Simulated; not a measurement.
## KMgF3 (model cell, started as cubic perovskite with Mg in the octahedra): the cell at rest

The structure is cubic, space group Pm-3m (No. 221). Conventional cell: a = 3.992 Å, b = 3.992 Å, c = 3.992 Å, α = 90.00°, β = 90.00°, γ = 90.00°. Nearest to K lie 12 F at 2.82 Å. Mg has 6 F at 2.00 Å nearest. Nearest to F lie 2 Mg at 2.00 Å and 4 K at 2.82 Å. Farther neighbours and most contacts between anions are not listed.

```xyz
5
Lattice="3.9923 0.0000 0.0000 0.0000 3.9923 0.0000 0.0000 0.0000 3.9923" Properties=species:S:1:pos:R:3 pbc="T T T"
K     0.0000    0.0000    0.0000
Mg    1.9961    1.9961    1.9961
F     1.9961    1.9961    0.0000
F     1.9961    0.0000    1.9961
F     0.0000    1.9961    1.9961
```

- method: DFT PBEsol, scalar-relativistic, plane waves, PAW; PAW set soft_1
- program: unnamed code
- settings of one run: cutoff 420 eV, 8×8×8 k-mesh, fixed occupations, PAW set soft 1
- cost: 3 runs, 6.1 s in all on 4 threads of Arm Neoverse V2, shared host (the runs of this entry)
- notes: The PAW files were made for PBE and serve the other functionals too. The starting cell was built on a prototype and not taken from a measurement, so the phase need not exist.
- space group after relaxation (within 0.01 Å): Pm-3m
- lattice constant a: 3.992 Å
- lattice constant b: 3.992 Å
- lattice constant c: 3.992 Å
- volume per atom: 12.7 Å³
- gap on the k-mesh: 7.11 eV

The forces vanish by symmetry and the pressure is -0.003 GPa, within the tolerances set. The cell now holds 12.73 Å³/atom. The relaxation keeps the symmetry of its start, so it says nothing on stability against lower symmetry.

[Logs are printed without paths, hosts, clocks, repeated set-up lines and the standing remarks that a program may print on its own settings, such as how far it seeks lower states.]

[Hosts, paths, dates, database ids (printed as entryN), source tags and the programs' standing remarks are cut or masked in the printed files.]
